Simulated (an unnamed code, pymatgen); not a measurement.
# Powder indexing, worked

A single-phase powder gives the lines below with neutrons of λ = 2.41 Å. It contains Tl and Cs. Its calculated density is 3.59 g/cm³.

Simulated with pymatgen: kinematic powder neutron diffraction, constant wavelength, bound coherent scattering lengths of natural elements, Lorentz factor 1/(sin² θ cos θ), nuclear scattering alone; isotropic B of 0.42 Å² (Tl) and 0.6 Å² (Cs). Listed are lines of intensity 1 or more between 5° and 90°.

| 2θ (°) | I |
| --- | --- |
| 23.215 | 3.1 |
| 26.868 | 1.8 |
| 38.363 | 100.0 |
| 45.321 | 2.7 |
| 55.376 | 26.1 |
| 60.842 | 1.7 |
| 62.598 | 1.6 |
| 69.373 | 73.6 |
| 74.257 | 1.7 |
| 82.162 | 29.5 |
| 86.823 | 2.1 |
| 88.371 | 1.3 |

Find the lattice, the cell and the symmetry.

Take 1/d² = (2 sin θ/λ)² for each line. The values are whole multiples N of one number, 0.009293 Å⁻², so the metric is cubic with N = h² + k² + l².

| 2θ (°) | 1/d² (Å⁻²) | N | hkl | a = d√N (Å) |
| --- | --- | --- | --- | --- |
| 23.215 | 0.02788 | 3 | 111 | 10.3730 |
| 26.868 | 0.03717 | 4 | 200 | 10.3734 |
| 38.363 | 0.07435 | 8 | 220 | 10.3733 |
| 45.321 | 0.10222 | 11 | 311 | 10.3733 |
| 55.376 | 0.14869 | 16 | 400 | 10.3733 |
| 60.842 | 0.17657 | 19 | 331 | 10.3732 |
| 62.598 | 0.18587 | 20 | 420 | 10.3732 |
| 69.373 | 0.22304 | 24 | 422 | 10.3733 |
| 74.257 | 0.25092 | 27 | 511, 333 | 10.3733 |
| 82.162 | 0.29739 | 32 | 440 | 10.3732 |
| 86.823 | 0.32526 | 35 | 531 | 10.3733 |
| 88.371 | 0.33456 | 36 | 442, 600 | 10.3733 |

Cell: a = 10.3733 Å; volume 1116.2 Å³.

All indices obey h, k, l all odd or all even, so the lattice is face-centred (F). The space group sets no further condition on zones or rows. Absences alone leave F23, Fm-3, F432, F-43m and Fm-3m; intensities must choose among them.

The cell's mass is ρV/1.6605 = 2412 u, which 4 × Cs3Tl (603.10 u each) matches.

The pattern was computed from this structure, Cs3Tl, Fm-3m (no. 225):

```
site  atom    x    y    z
  4a    Tl    0    0    0
  4b    Cs  1/2    0    0
  8c    Cs  1/4  1/4  3/4
```

The structure is made up (other elements in a known structure type) and was relaxed with DFT (PBE) in that symmetry; it need not be stable.

Run times and hardware (Cs3Tl), all on 4 threads of Arm Neoverse V1, shared host:

| program | run | level | atoms | k-mesh | cutoff | wall time |
| --- | --- | --- | --- | --- | --- | --- |
| pymatgen | neutron powder pattern | – | – | – | – | 1.7 s |
| unnamed code | cell relaxation | PBE | 4 | 4×4×4 | 420 eV | 5.3 s |

[Logs are printed without paths, hosts, clocks, repeated set-up lines and the standing remarks that a program may print on its own settings, such as how far it seeks lower states.]

[A formula made up here can match a known compound.]
